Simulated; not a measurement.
# A ladder of settings on twisted 2H-MoS2/Janus WSSe monolayer on bilayer, 38.21° (63 atoms), part 2 of 3

One fixed geometry of twisted 2H-MoS2/Janus WSSe monolayer on bilayer, 38.21° (63 atoms) is solved on a ladder of settings. A setting counts as converged where the r.m.s. difference of forces stays under 1 % of the r.m.s. force.

Kohn-Sham DFT, PBE+D3(BJ), PAW (set soft_2, large core), plane waves.

The cell: 14 Mo, 35 S, 7 W and 7 Se. Beside vacuum, support functions can miss their usual error bounds without a warning. No spin–orbit coupling is included.

So far. Step 3 (Cutoff 600 eV): Forces differ from the reference by 0.39 meV/Å r.m.s., 0.15 % of their size, well within a tolerance of 1 %; the energy by -0.65 meV/atom. It took 2.9 min and 16 cycles; the reference's time can't be set against it, since the two runs asked for unlike analyses. Step 4 (Γ point alone): Forces differ from the reference by 39 meV/Å r.m.s., 15 % of their size, far over a tolerance of 1 %; the energy by -41 meV/atom and the gap by -0.024 eV.

### Step 5. Small-core PAW

The potentials are swapped, which tests an error that a higher cutoff doesn't remove. The valence count goes from 546 to 616 electrons, so the frozen core changes too.

This step: Kohn-Sham DFT, PBE+D3(BJ), PAW (set soft_2), plane waves.

input.yaml reads:

```yaml
crystal:
  lattice:
    - [8.4399, 0.0, 0.0]
    - [-4.21995, 7.30917, 0.0]
    - [0.0, 0.0, 29.89]
  atoms:
    [... the 63 atom lines of step 2 ...]
kpoints:
  mp_grid: { grid: [2, 2, 1] }
hamiltonian:
  xc: pbe
  dispersion: d3bj
  pseudopotentials: { kind: paw }
scf:
  occupations: { method: fixed }
output:
  forces: true
  populations: true
  dos:
    method: { smearing: { sigma: 0.08 } }
    de: 0.1
    projected:
      site_lists:
        Mo: [Mo]
        S: [S]
        Se: [Se]
        W: [W]
        layer_1: [0, 1, 2, 3, 4, 5, 6, 7, 8, 9, 10, 11, 12, 13, 14, 15, 16, 17, 18, 19, 20]
        layer_2: [21, 22, 23, 24, 25, 26, 27, 28, 29, 30, 31, 32, 33, 34, 35, 36, 37, 38, 39, 40, 41]
        layer_3: [42, 43, 44, 45, 46, 47, 48, 49, 50, 51, 52, 53, 54, 55, 56, 57, 58, 59, 60, 61, 62]
  eigenvalues: true
```

On the command line:

```console
dft run input.yaml --threads 8 --pin off --max-ram 15872MiB --backend cpu --events-out ev --progress --plain --runs-dir out
```

Numbers of over 12 decimals in the logs are rounded to 6 here.

The program printed:

```text
[...]
Crystal: 63 atoms, lattice volume = 1843.874 Å³
Basis set: ecut = 420 eV, 36069 PW (Γ), exchange–correlation on 120×120×400 points (8 copies of the dense FFT grid, shifted against one another)
Bands: 371, of which v1, the nominal top of the filled ones, is band 308 counted from 1 (307 counted from 0)
Symmetry: 1 space group operations
[...]
k-points: 4
[...]
SCF iter   1: F=—  HF=-212008.440277 eV  |F-HF|=—  |Δ(HF+E_count)|=         —  Δρ=4.25e-3  dr2=5.23e-1  ethr=1.77e-3  ⟨swp⟩=5.2  Hψ=5226  notcnv=0  defer=216
[...]
SCF iter  11: F=—  HF=-212008.522536 eV  |F-HF|=—  |Δ(HF+E_count)|=   3.66e-7  Δρ=3.02e-6  dr2=3.02e-7  ethr=5.69e-10  ⟨swp⟩=2.2  Hψ=1856  notcnv=0  defer=222
SCF iter  12: F=-212008.522536 eV  HF=-212008.522536 eV  |F-HF|=1.75e-8  |Δ(HF+E_count)|=   2.72e-7  Δρ=1.36e-6  dr2=6.14e-8  ethr=1.62e-11  ⟨swp⟩=15.0  Hψ=8355  notcnv=0
SCF 1 converged in 12 iterations: F = -212008.522536 eV  dr2 = 6.14e-8
[...]
SCF converged after 12 iterations
Free energy (F): -212008.522536 eV
[...]
Internal energy: -212008.522536 eV  (E = F + TS)
E sigma→0 (E₀):  -212008.522536 eV
Fermi energy:    4.968760 eV
[...]
Σ components = -212008.522536   (vs F -212008.522536, Δ=0.00e0)
--- Forces (eV/Å), atoms counted from 1 ---
  atom   1  Mo    -0.48323095    -0.09013895     0.01877185
  atom   2  S      0.18173970     0.00006220    -0.15258615
  atom   3  S     -0.02298778     0.03468287     0.35581495
  atom   4  Mo    -0.05756004     0.65272242     0.01312258
[...]
atom  63  Se    -0.08581045     0.10397807    -0.70707597
  max |Σ_I F_I| component: 4.92e-5 eV/Å
--- Band table (eV) ---
[...]
--- Löwdin populations: 63 sites ---
  site symbol       q [e]
     0     Mo     13.6591
     1      S      6.0705
     2      S      6.0740
[...]
62     Se     16.0612
  spilling = 0.007099 (of n_electrons = 616.000000)
```

Elapsed: 100 s, on 8 threads of Arm Neoverse V1, shared host; peak memory 12 GiB; 12 min of CPU time.

Forces differ from the reference by 3.6 meV/Å r.m.s., 1.4 % of their size.

### Step 6. Functional r2SCAN+D3(BJ) (small core, 500 eV)

The meta-GGA r2SCAN uses the kinetic energy density as well as the density and its gradient. Besides, the parameters of the dispersion term change with the functional, the potentials change from large to small cores and the cutoff goes from 420 to 500 eV.

This step: Kohn-Sham DFT, r2SCAN+D3(BJ), PAW (set soft_2), plane waves.

Changes to input.yaml since step 5:

```diff
@@ -10,5 +10,4 @@
 hamiltonian:
-  xc: pbe
+  xc: r2scan
   dispersion: d3bj
-  pseudopotentials: { kind: paw }
 scf:
```

The program printed:

```text
Warning: the engine holds no damping parameters fitted to this dispersion correction and functional, so the run takes those fitted to r2scan beside the three-body term, which d3bj leaves out (hamiltonian.dispersion, under Limitations)
[...]
Crystal: 63 atoms, lattice volume = 1843.874 Å³
Basis set: ecut = 500 eV, 46969 PW (Γ), exchange–correlation on 256×256×900 points (64 copies of the dense FFT grid, shifted against one another)
Bands: 371, of which v1, the nominal top of the filled ones, is band 308 counted from 1 (307 counted from 0)
Symmetry: 1 space group operations
[...]
k-points: 4
[...]
SCF iter   1: F=—  HF=-212443.282605 eV  |F-HF|=—  |Δ(HF+E_count)|=         —  Δρ=7.42e-3  dr2=1.72e0  dr2_τ=1.20e0  ethr=1.77e-3  ⟨swp⟩=6.0  Hψ=5318  notcnv=0  defer=222
[...]
SCF iter  13: F=—  HF=-212444.339198 eV  |F-HF|=—  |Δ(HF+E_count)|=   2.19e-7  Δρ=1.71e-6  dr2=1.86e-7  dr2_τ=1.16e-8  ethr=1.62e-11  ⟨swp⟩=15.5  Hψ=8792  notcnv=0
SCF iter  14: F=-212444.339198 eV  HF=-212444.339198 eV  |F-HF|=9.90e-9  |Δ(HF+E_count)|=   3.07e-8  Δρ=6.40e-7  dr2=1.93e-8  dr2_τ=9.97e-10  ethr=1.62e-11  ⟨swp⟩=3.0  Hψ=5287  notcnv=0
SCF 1 converged in 14 iterations: F = -212444.339198 eV  dr2 = 1.93e-8
[...]
SCF converged after 14 iterations
Free energy (F): -212444.339198 eV
[...]
Internal energy: -212444.339198 eV  (E = F + TS)
E sigma→0 (E₀):  -212444.339198 eV
Fermi energy:    4.825622 eV
[...]
Σ components = -212444.339198   (vs F -212444.339198, Δ=0.00e0)
--- Forces (eV/Å), atoms counted from 1 ---
  atom   1  Mo    -0.49765664    -0.08919508    -0.00373975
  atom   2  S      0.18737696    -0.00109160    -0.31268276
  atom   3  S     -0.02117976     0.03866035     0.49376941
  atom   4  Mo    -0.05097250     0.66960258    -0.00656177
[...]
atom  63  Se    -0.08639530     0.11587362    -0.36876722
  max |Σ_I F_I| component: 1.30e-4 eV/Å
--- Band table (eV) ---
[...]
--- Löwdin populations: 63 sites ---
  site symbol       q [e]
     0     Mo     13.6201
     1      S      6.0895
     2      S      6.0927
[...]
62     Se     16.0798
  spilling = 0.007149 (of n_electrons = 616.000000)
```

It took 3.1 min on 8 threads; peak memory 12 GiB; 24 min of CPU time.

Notices of the run: dispersion damping borrowed.

Keys that differ from the reference: hamiltonian.pseudopotentials.core removed, hamiltonian.pseudopotentials.kind removed and hamiltonian.xc = "r2scan".

Forces differ from the reference by 103 meV/Å r.m.s., 40 % of their size; the gap by +0.070 eV. It took 3.1 min and 14 cycles; the reference's time can't be set against it, since the two runs asked for unlike analyses.

### Step 7. K-mesh 3×3×1

A denser mesh tests the sampling of the Brillouin zone.

This step: Kohn-Sham DFT, PBE+D3(BJ), PAW (set soft_2, large core), plane waves.

Changes to input.yaml since step 6:

```diff
@@ -8,6 +8,7 @@
 kpoints:
-  mp_grid: { grid: [2, 2, 1] }
+  mp_grid: { grid: [3, 3, 1] }
 hamiltonian:
-  xc: r2scan
+  xc: pbe
   dispersion: d3bj
+  pseudopotentials: { kind: paw, core: large }
 scf:
@@ -18,3 +19,3 @@
   dos:
-    method: { smearing: { sigma: 0.08 } }
+    method: { smearing: { sigma: 0.1 } }
     de: 0.1
```

The program printed:

```text
[...]
Crystal: 63 atoms, lattice volume = 1843.874 Å³
Basis set: ecut = 420 eV, 36069 PW (Γ), exchange–correlation on 120×120×400 points (8 copies of the dense FFT grid, shifted against one another)
Bands: 336, of which v1, the nominal top of the filled ones, is band 273 counted from 1 (272 counted from 0)
Symmetry: 1 space group operations
[...]
k-points: 5 of 9 (time reversal used)
[...]
SCF iter   1: F=—  HF=-191796.152350 eV  |F-HF|=—  |Δ(HF+E_count)|=         —  Δρ=6.05e-2  dr2=1.07e2  ethr=3.10e-3  ⟨swp⟩=5.2  Hψ=6487  notcnv=0  defer=287
[...]
SCF iter  15: F=—  HF=-191772.519051 eV  |F-HF|=—  |Δ(HF+E_count)|=   1.98e-8  Δρ=2.55e-6  dr2=3.17e-7  ethr=9.83e-11  ⟨swp⟩=3.0  Hψ=2646  notcnv=0  defer=305
SCF iter  16: F=-191772.519051 eV  HF=-191772.519051 eV  |F-HF|=8.27e-9  |Δ(HF+E_count)|=   1.72e-8  Δρ=7.29e-7  dr2=1.89e-8  ethr=1.83e-11  ⟨swp⟩=14.8  Hψ=11362  notcnv=0
SCF 1 converged in 16 iterations: F = -191772.519051 eV  dr2 = 1.89e-8
[...]
SCF converged after 16 iterations
Free energy (F): -191772.519051 eV
[...]
Internal energy: -191772.519051 eV  (E = F + TS)
E sigma→0 (E₀):  -191772.519051 eV
Fermi energy:    4.754661 eV
[...]
Σ components = -191772.519051   (vs F -191772.519051, Δ=0.00e0)
--- Forces (eV/Å), atoms counted from 1 ---
  atom   1  Mo    -0.48365866    -0.09194500     0.01791152
  atom   2  S      0.18162659    -0.00011504    -0.15684671
  atom   3  S     -0.02317329     0.03442791     0.35892044
  atom   4  Mo    -0.05736521     0.65325693     0.01140851
[...]
atom  63  Se    -0.08579985     0.10334539    -0.72667680
  max |Σ_I F_I| component: 5.07e-6 eV/Å
--- Band table (eV; the first three rows and the last of 5) ---
[...]
--- Löwdin populations: 63 sites ---
  site symbol       q [e]
     0     Mo     13.6617
     1      S      6.0698
     2      S      6.0734
[...]
62     Se      6.0938
  spilling = 0.008092 (of n_electrons = 546.000000)
```

Wall time 3.5 min (8 threads); peak memory 12 GiB.

Forces differ from the reference by 3.5 meV/Å r.m.s., 1.4 % of their size, over a tolerance of 1 %; the energy by -1.0 meV/atom and the gap by -0.31 eV. It took 3.5 min and 16 cycles; the reference's time can't be set against it, since the two runs asked for unlike analyses. This is the tighter run, so the reference isn't converged in this setting (nor is this run shown to be).

### Step 8. Support functions high

With localised support functions most steps grow linearly with size, though the diagonalisation grows faster unless the density matrix is cut; this run measures error and cost at this size.

This step: Kohn-Sham DFT, PBE+D3(BJ), PAW (set soft_2, large core), localised support functions (high).

input.yaml, the sections that differ from step 7:

```yaml
kpoints:
  mp_grid: { grid: [2, 2, 1] }
scf:
  occupations: { method: fixed }
  eigensolver: { kind: { support_functions: { accuracy: high } } }
  mixing: { beta: 0.2 }
  max_iter: 150
output:
  forces: true
  eigenvalues: true
# crystal, hamiltonian: as in step 7
```

The program printed:

```text
Warning: scf.eigensolver.kind.support_functions: disabling space-group detection — the functions' gradient is summed over unrotated k-points, so no spatial operation reduces the k-mesh or symmetrises the density; time reversal is kept, so that k and −k are solved as one point where they differ and the mesh holds both, and exact exchange and, on two spinor components, a DFT+U term hold to it where the run has them: [...]
settings of this run that can trade accuracy for cost: scf.eigensolver.kind.support_functions [...]
[...]
Crystal: 63 atoms, lattice volume = 1843.874 Å³
Basis set: ecut = 420 eV, 36069 PW (Γ), exchange–correlation on 120×120×450 points (8 copies of the dense FFT grid, shifted against one another)
Bands: 328, of which v1, the nominal top of the filled ones, is band 273 counted from 1 (272 counted from 0)
Symmetry: 1 space group operations
k-points: 4
[...]
SCF iter   1: F=—  HF=-191762.229869 eV  |F-HF|=—  |Δ(HF+E_count)|=         —  Δρ=5.71e-2  dr2=1.01e2  ethr=1.00e-1
[...]
SCF iter  29: F=—  HF=-191772.490908 eV  |F-HF|=—  |Δ(HF+E_count)|=   1.13e-4  Δρ=5.49e-7  dr2=8.46e-9  ethr=2.74e-12  κ⁻¹=2.0e-4(r=7)
SCF iter  30: F=-191772.491015 eV  HF=-191772.491015 eV  |F-HF|=5.82e-11  |Δ(HF+E_count)|=   1.07e-4  Δρ=4.49e-7  dr2=3.27e-9  ethr=1.55e-12
SCF 1 converged in 30 iterations: F = -191772.495886 eV  dr2 = 3.27e-9
[...]
SCF converged after 30 iterations
Stability not checked: this state was not tested for a lower state beside it, because the mixer in use, unlike msr1, does not test its closes by its own steps (another_mixer; see scf.mixing.algorithm and scf.lower_state_search)
Free energy (F): -191772.495886 eV
[...]
Internal energy: -191772.495886 eV  (E = F + TS)
E sigma→0 (E₀):  -191772.495886 eV
Fermi energy:    4.755494 eV
[...]
Σ components = -191772.495886   (vs F -191772.495886, Δ=0.00e0)
--- Forces (eV/Å), atoms counted from 1 ---
  atom   1  Mo    -0.48322796    -0.09009401     0.01870810
  atom   2  S      0.18174442     0.00003611    -0.15320001
  atom   3  S     -0.02297425     0.03468555     0.35654912
  atom   4  Mo    -0.05761768     0.65266684     0.01311217
[...]
atom  63  Se    -0.08585549     0.10403515    -0.72047174
  max |Σ_I F_I| component: 8.87e-4 eV/Å
--- Band table (eV) ---
[...]
```

Elapsed: 8.2 min, on 8 threads; peak memory 6.2 GiB; 64 min of CPU time.

The program notes that the band table was not solved further than the SCF left it and it switched symmetry off.

Keys that differ from the reference: support_functions.accuracy = "high", scf.max_iter = 150 and scf.mixing.beta = 0.2.

Forces differ from the reference by 0.45 meV/Å r.m.s., 0.18 % of their size, well within a tolerance of 1 %; the energy by -0.67 meV/atom. It took 8.2 min and 30 cycles; the reference's time can't be set against it, since the two runs asked for unlike analyses.

### Step 9. Another try, on a changed input

A doubtful change is made on purpose, to see how the program answers.

This step: Kohn-Sham DFT, PBE+D3(BJ), PAW (set soft_2, large core), plane waves.

input.yaml, the sections that differ from step 8:

```yaml
scf:
  max_iter: 80
output:
  forces: true
# crystal, kpoints, hamiltonian: as in step 8
```

The program printed:

```text
Error: YAML parse error: `scf.occupations.method` is required: fixed only where the cell keeps a band gap throughout the run, explicit beside scf.occupations.values (under evaluate: without them), else a smearing such as fermi_dirac (scf.occupations.width is optional; its entry in the input reference gives the default)
```

It took 0.03 s on 8 threads; peak memory 0.022 GiB.

The run ended with an error.

The program's message: “Error: YAML parse error: `scf.occupations.method` is required: fixed only where the cell keeps a band gap throughout the run, explicit beside scf.occupations.values (under evaluate: without them), els …”

The fault in the input: no occupation method (scf.occupations.method removed). The fix is to set scf.occupations.method back to "fixed".

### Step 10. Other settings

Changed here: basis.ecutwfc = "18.4 Ry", hamiltonian.hubbard.double_counting = "fll" and hamiltonian.hubbard.sites = [{"species": "W", "l": "d", "u_eff": 5.0}].

This step: Kohn-Sham DFT, PBE+D3(BJ)+U, PAW (set soft_2, large core), plane waves.

input.yaml, the sections that differ from step 9:

```yaml
hamiltonian:
  xc: pbe
  dispersion: d3bj
  pseudopotentials: { kind: paw, core: large }
  hubbard: { sites: [{ species: W, l: d, u_eff: 5.0 }], double_counting: fll }
scf:
  occupations: { method: fixed }
output:
  forces: true
  populations: true
  dos:
    method: { smearing: { sigma: 0.1 } }
    de: 0.1
    projected:
      site_lists:
        Mo: [Mo]
        S: [S]
        Se: [Se]
        W: [W]
        layer_1: [0, 1, 2, 3, 4, 5, 6, 7, 8, 9, 10, 11, 12, 13, 14, 15, 16, 17, 18, 19, 20]
        layer_2: [21, 22, 23, 24, 25, 26, 27, 28, 29, 30, 31, 32, 33, 34, 35, 36, 37, 38, 39, 40, 41]
        layer_3: [42, 43, 44, 45, 46, 47, 48, 49, 50, 51, 52, 53, 54, 55, 56, 57, 58, 59, 60, 61, 62]
  eigenvalues: true
basis:
  ecutwfc: "18.4 Ry"
# crystal, kpoints: as in step 9
```

The program printed:

```text
Warning: basis.ecutwfc = 250.344753 eV is below the records' recommended 420 eV, and the density's cutoff is lower with it unless basis.ecutrho_ratio is high enough to keep the records' density cutoff: compare with a run at a higher cutoff
Mo: projections on atomic orbitals take those of the free atom [Ar 3d10] 4s2 4p6 4d5 5s1, of charge +0.00 (hamiltonian.pseudopotentials.projection_atoms); the dataset's partial waves leave at most 6.0e-6 of an orbital's norm unspanned inside its sphere
S: projections on atomic orbitals take those of the free atom [Ne] 3s2 3p4, of charge +0.00 (hamiltonian.pseudopotentials.projection_atoms); the dataset's partial waves leave at most 1.6e-7 of an orbital's norm unspanned inside its sphere
W: projections on atomic orbitals take those of the free atom [Kr 4d10 4f14] 5s2 5p6 5d4 6s2, of charge +0.00 (hamiltonian.pseudopotentials.projection_atoms); the dataset's partial waves leave at most 6.5e-5 of an orbital's norm unspanned inside its sphere
Se: projections on atomic orbitals take those of the free atom [Ar 3d10] 4s2 4p4, of charge +0.00 (hamiltonian.pseudopotentials.projection_atoms); the dataset's partial waves leave at most 1.8e-6 of an orbital's norm unspanned inside its sphere
[...]
Crystal: 63 atoms, lattice volume = 1843.874 Å³
Basis set: ecut = 250.344753 eV, 16505 PW (Γ), exchange–correlation on 90×90×320 points (8 copies of the dense FFT grid, shifted against one another)
Bands: 336, of which v1, the nominal top of the filled ones, is band 273 counted from 1 (272 counted from 0)
Symmetry: 1 space group operations
[...]
k-points: 4
[...]
SCF iter   1: F=—  HF=-191737.461152 eV  |F-HF|=—  |Δ(HF+E_count)|=         —  Δρ=6.29e-2  dr2=1.14e2  ethr=3.10e-3  ⟨swp⟩=5.0  Hψ=5183  notcnv=0  defer=222
[...]
SCF iter  16: F=-191713.256687 eV  HF=-191713.256687 eV  |F-HF|=3.90e-9  |Δ(HF+E_count)|=   3.94e-8  Δρ=1.06e-6  dr2=4.34e-8  ethr=1.83e-11  ⟨swp⟩=15.0  Hψ=7795  notcnv=0
SCF 1 converged in 16 iterations: F = -191713.256687 eV  dr2 = 4.34e-8
[...]
SCF converged after 16 iterations
Free energy (F): -191713.256687 eV
[...]
Internal energy: -191713.256687 eV  (E = F + TS)
E sigma→0 (E₀):  -191713.256687 eV
Fermi energy:    4.592024 eV
[...]
--- Forces (eV/Å), atoms counted from 1 ---
  atom   1  Mo    -0.46151833    -0.07086888     0.02215234
  atom   2  S      0.17927459     0.00093749    -0.06410084
  atom   3  S     -0.02285739     0.03535465     0.26477004
  atom   4  Mo    -0.04734276     0.62382278     0.01512964
  atom   5  S      0.07714796    -0.19475449    -0.03636658
  atom   6  S     -0.05878097    -0.30724618    -0.11615924
  atom   7  Mo    -0.27404374     0.25979489     0.10938115
  atom   8  S     -0.12112621    -0.16235143     0.11709841
  atom   9  S     -0.05851999    -0.20058285     0.04407428
  atom  10  Mo     0.36064388     0.21927840     0.38526478
  atom  11  S     -0.02861980     0.08798532    -0.14182305
  atom  12  S     -0.09784847    -0.10280078     0.14269053
  atom  13  Mo     0.41822257    -0.40396692    -0.06817375
  atom  14  S     -0.17197260    -0.01150121    -0.22604638
[...]
atom  62  S     -0.06855621    -0.10793674     0.50400717
  atom  63  Se    -0.08443823     0.11323446    -0.67072951
  max |Σ_I F_I| component: 1.52e-5 eV/Å
--- Band table (eV) ---
[...]
Occupation matrices written to <dir>
--- Löwdin populations: 63 sites ---
  site symbol       q [e]
     0     Mo     13.6669
     1      S      6.0693
     2      S      6.0729
[...]
62     Se      6.0946
  spilling = 0.007891 (of n_electrons = 546.000000)
```

Wall time 55 s (8 threads); peak memory 5.7 GiB.

The program notes that the cutoff lies under the one recommended for these potentials.

Forces differ from the reference by 47 meV/Å r.m.s., 18 % of their size; the gap by +0.15 eV. The model changes along with numerical settings, so these numbers mix the two.

### Step 11. What each setting buys

Differences are against the plane-wave reference (Kohn-Sham DFT, PBE+D3(BJ), PAW (set soft_2, large core), plane waves), whose r.m.s. force component is 0.255 eV/Å. Energies are set beside the reference only for runs with its functional, potentials and electron count. Times are for 8 threads of Arm Neoverse V1, shared host. The reference's time includes the DOS, ELF and grids, which some other runs skip.

```tsv
run	Δ force, r.m.s. (meV/Å)	share of r.m.s. force (%)	Δ energy (meV/atom)	Δ gap (eV)	cycles	time	host memory (GiB)
reference	-	-	-	-	16	1.8 min	11
cutoff 600 eV	0.387	0.152	-0.649	-1.0e-4	16	2.9 min	11
Γ point alone	38.7	15.2	-40.9	-0.0241	16	21 s	2.2
small-core PAW	3.61	1.41	-	-0.0029	12	100 s	12
functional r2SCAN+D3(BJ) (small core, 500 eV)	103	40.2	-	0.0695	14	3.1 min	12
k-mesh 3×3×1	3.51	1.38	-1.04	-0.306	16	3.5 min	12
support functions high	0.453	0.178	-0.671	-2.0e-4	30	8.2 min	6.2
basis.ecutwfc = "18.4 Ry", hamiltonian.hubbard.double_counting = "fll" and hamiltonian.hubbard.sites = [{"species": "W", "l": "d", "u_eff": 5.0}]	47.2	18.5	-	0.152	16	55 s	5.7
```

(Continued in part 3 of 3.)

[Logs are printed without paths, hosts, clocks, repeated set-up lines and the standing remarks that a program may print on its own settings, such as how far it seeks lower states.]

[Hosts, paths, dates, database ids (printed as entryN), source tags and the programs' standing remarks are cut or masked in the printed files.]
